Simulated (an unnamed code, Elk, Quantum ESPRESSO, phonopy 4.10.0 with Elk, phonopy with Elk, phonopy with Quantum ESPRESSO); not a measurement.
# GaC (P4/mmm once relaxed): modes at Γ in several programs, part 2 of 2

Is this structure of GaC (P4/mmm once relaxed) stable at the zone centre, and do the programs agree?

Quantum ESPRESSO 7.5; DFT LDA, scalar-relativistic, plane waves, JTH PAW pseudopotentials (first level; the others are named where they enter).

So far. Step 5 (Force constants by phonopy, Quantum ESPRESSO LDA (own …): The lowest optical mode at Γ lies at 222 cm⁻¹. Step 6 (Forces on displaced atoms, Elk LDA): The largest force component is 0.18 eV/Å.

The structure was built from a prototype and need not be the compound's stable phase.

## (7) From forces to phonons, Elk LDA

Level of this step: DFT LDA, all-electron LAPW, scalar-relativistic valence (phonopy 4.10.0 with Elk).

Contents of phonons.py:

```python
import numpy as np
import phonopy

ph = phonopy.load('phonopy_disp.yaml', produce_fc=False, is_nac=False)
f = np.load('forces.npy')
ph.forces = f - f.mean(axis=1, keepdims=True)
ph.produce_force_constants()
ph.symmetrize_force_constants()
ph.run_qpoints([[0, 0, 0]])
print('THz', np.round(ph.qpoints.frequencies[0], 3))
ph.set_irreps([0, 0, 0], degeneracy_tolerance=0.05)
ph.show_irreps()
```

Command:

```console
python phonons.py
```

The program printed:

```text
THz [ 0.     0.     0.     6.627 13.858 13.858]

-------------------------------
  Irreducible representations
-------------------------------
q-point: [0. 0. 0.]
Point group: 4/mmm
Point group at q-point: 4/mmm

Original rotation matrices:

     1         2         3         4         5         6
 --------  --------  --------  --------  --------  --------
  1  0  0  -1  0  0   0 -1  0   0  1  0  -1  0  0   1  0  0
  0  1  0   0 -1  0   1  0  0  -1  0  0   0 -1  0   0  1  0
  0  0  1   0  0 -1   0  0  1   0  0 -1   0  0  1   0  0 -1

     7         8         9        10        11        12
 --------  --------  --------  --------  --------  --------
  0  1  0   0 -1  0   1  0  0  -1  0  0   0 -1  0   0  1  0
 -1  0  0   1  0  0   0 -1  0   0  1  0  -1  0  0   1  0  0
  0  0  1   0  0 -1   0  0 -1   0  0  1   0  0 -1   0  0  1

    13        14        15        16
 --------  --------  --------  --------
 -1  0  0   1  0  0   0  1  0   0 -1  0
  0  1  0   0 -1  0   1  0  0  -1  0  0
  0  0 -1   0  0  1   0  0 -1   0  0  1

Transformation matrix:

 1.000  0.000  0.000
 0.000  1.000  0.000
 0.000  0.000  1.000

Rotation matrices after transformation matrix:

     E         i        C4        S4        C2        sgh
 --------  --------  --------  --------  --------  --------
  1  0  0  -1  0  0   0 -1  0   0  1  0  -1  0  0   1  0  0
  0  1  0   0 -1  0   1  0  0  -1  0  0   0 -1  0   0  1  0
  0  0  1   0  0 -1   0  0  1   0  0 -1   0  0  1   0  0 -1

    C4        S4        C2'       sgv      C2''       sgd
 --------  --------  --------  --------  --------  --------
  0  1  0   0 -1  0   1  0  0  -1  0  0   0 -1  0   0  1  0
 -1  0  0   1  0  0   0 -1  0   0  1  0  -1  0  0   1  0  0
  0  0  1   0  0 -1   0  0 -1   0  0  1   0  0 -1   0  0  1

    C2'       sgv      C2''       sgd
 --------  --------  --------  --------
 -1  0  0   1  0  0   0  1  0   0 -1  0
  0  1  0   0 -1  0   1  0  0  -1  0  0
  0  0 -1   0  0  1   0  0 -1   0  0  1

Character table:

  1 (  -0.000): Not found. Try adjusting tolerance value in IRREPS.
    ( 3,   0.0) ( 3, 180.0) ( 1,   0.0) ( 1, 180.0) ( 1, 180.0) ( 1,   0.0)
    ( 1,   0.0) ( 1, 180.0) ( 1, 180.0) ( 1,   0.0) ( 1, 180.0) ( 1,   0.0)
    ( 1, 180.0) ( 1,   0.0) ( 1, 180.0) ( 1,   0.0)

  4 (   6.627): A2u
    ( 1,   0.0) ( 1, 180.0) ( 1,   0.0) ( 1, 180.0) ( 1,   0.0) ( 1, 180.0)
    ( 1,   0.0) ( 1, 180.0) ( 1, 180.0) ( 1,   0.0) ( 1, 180.0) ( 1,   0.0)
    ( 1, 180.0) ( 1,   0.0) ( 1, 180.0) ( 1,   0.0)

  5 (  13.858): Eu
    ( 2,   0.0) ( 2, 180.0) ( 0,   0.0) ( 0,   0.0) ( 2, 180.0) ( 2,   0.0)
    ( 0,   0.0) ( 0,   0.0) ( 0,   0.0) ( 0,   0.0) ( 0,   0.0) ( 0,   0.0)
    ( 0,   0.0) ( 0,   0.0) ( 0,   0.0) ( 0,   0.0)
```

Worked out from the results:

| Quantity | Value |
| --- | --- |
| highest optical zone-centre mode (no LO-TO term) | 462.3 cm⁻¹ |
| lowest optical zone-centre mode | 221.1 cm⁻¹ |

No LO-TO term; unit eigenvectors of the mass-weighted matrix. The modes at Γ (shares of kinetic energy by element, %):

```csv
mode,frequency (cm⁻¹),Ga %,C %
1,0.0,85,15
2,0.0,85,15
3,0.0,85,15
4,221.1,15,85
5,462.3,15,85
6,462.3,15,85
```

The highest optical mode goes from 455 cm⁻¹ in the first level to 462 cm⁻¹ in the same cell.

## (8) Side by side: Quantum ESPRESSO LDA JTH PAW 50 (own cell) and Elk LDA

Modes are matched by rank at each shared wavevector, so modes of unlike symmetry can be paired where their order differs.

Numbers from this step:

- root-mean-square difference: 5.9 cm⁻¹
- largest difference: 7.19 cm⁻¹

Mode numbers are those of the first run; the acoustic modes at Γ are left out. Frequencies side by side, by row:

```csv
q (reciprocal lattice),mode,Quantum ESPRESSO LDA JTH PAW 50 (own cell) (cm⁻¹),Elk LDA (cm⁻¹)
0 0 0,4,222.1,221.1
0 0 0,5,455.1,462.3
0 0 0,6,455.1,462.3
```

The largest difference on the solved modes is 7.2 cm⁻¹, 1.6 % of the first level's highest frequency, between 455 and 462 cm⁻¹ as paired by rank.

## (9) All levels side by side

Results are set side by side.

Optical modes at the zone centre, no LO-TO term. Levels:

```
                                     level  volume (Å³/atom)  highest (cm⁻¹)  median (cm⁻¹)  lowest optical (cm⁻¹)  imaginary modes
Quantum ESPRESSO LDA JTH PAW 50 (own cell)             11.38           455.1          455.1                  222.1                0
                                   Elk LDA             11.38           462.3          462.3                  221.1                0
```

The highest mode spans 455.1 to 462.3 cm⁻¹ over the rows.

## (10) Results

| Item | Value |
| --- | --- |
| space group after relaxation | P4/mmm |
| highest and lowest optical mode, Quantum ESPRESSO LDA JTH PAW 50 (own cell) | 455 and 222 cm⁻¹ |
| highest and lowest optical mode, Elk LDA | 462 and 221 cm⁻¹ |
| highest optical zone-centre mode (no LO-TO term) (first level) | 455.1 cm⁻¹ |

What this shows: With Quantum ESPRESSO LDA the optical modes of GaC at the zone centre run from 222 to 455 cm⁻¹, so it is stable at Γ. In the first level's cell, Elk LDA misses Quantum ESPRESSO LDA JTH PAW 50 by 1.3 % of its highest frequency (root mean square). Elk is the one all-electron program here; Quantum ESPRESSO LDA JTH PAW 50 (own cell) comes nearest to it, within 1.3 %. The levels ran on unlike k meshes (14×14×14 and 14×14×16), which enters the differences in a metal. Where modes are paired by rank, a crossing of modes can hide larger changes than these shares show. No row of the table has an imaginary mode at the zone centre; other wavevectors were not solved. These are harmonic frequencies at zero temperature: anharmonic shifts and linewidths and thermal expansion are left out. In a metal the frequencies hang on the k mesh and the smearing, most of all near Kohn anomalies. The runs are without spin polarisation, although the cell has an odd electron count or an open d or f shell, so a magnetic state was not tested. The unnamed code's run uses PAW files made for PBE under another functional. The structure is a hypothetical one, built on a prototype. The electrons are smeared by 0.1 eV in the forces, which acts like an electron temperature; in a metal or semimetal, modes can move by several per cent with it and with the k mesh.

Measured cost of this study's runs, whether or not they are used above (GaC, 2 atoms), all on 2 threads of AMD EPYC 9B45 (Zen 5), shared host:

| program | run | level | k-mesh | cutoff | supercell | wall time |
| --- | --- | --- | --- | --- | --- | --- |
| unnamed code | SCF | LDA | 6×6×6 | 420 eV | – | 0.36 s |

[Host names and launcher messages were left out of these logs when they were recorded.]

[Logs are printed without paths, hosts, clocks, repeated set-up lines and the standing remarks that a program may print on its own settings, such as how far it seeks lower states.]

[Hosts, paths, dates, database ids (printed as entryN), source tags and the programs' standing remarks are cut or masked in the printed files.]
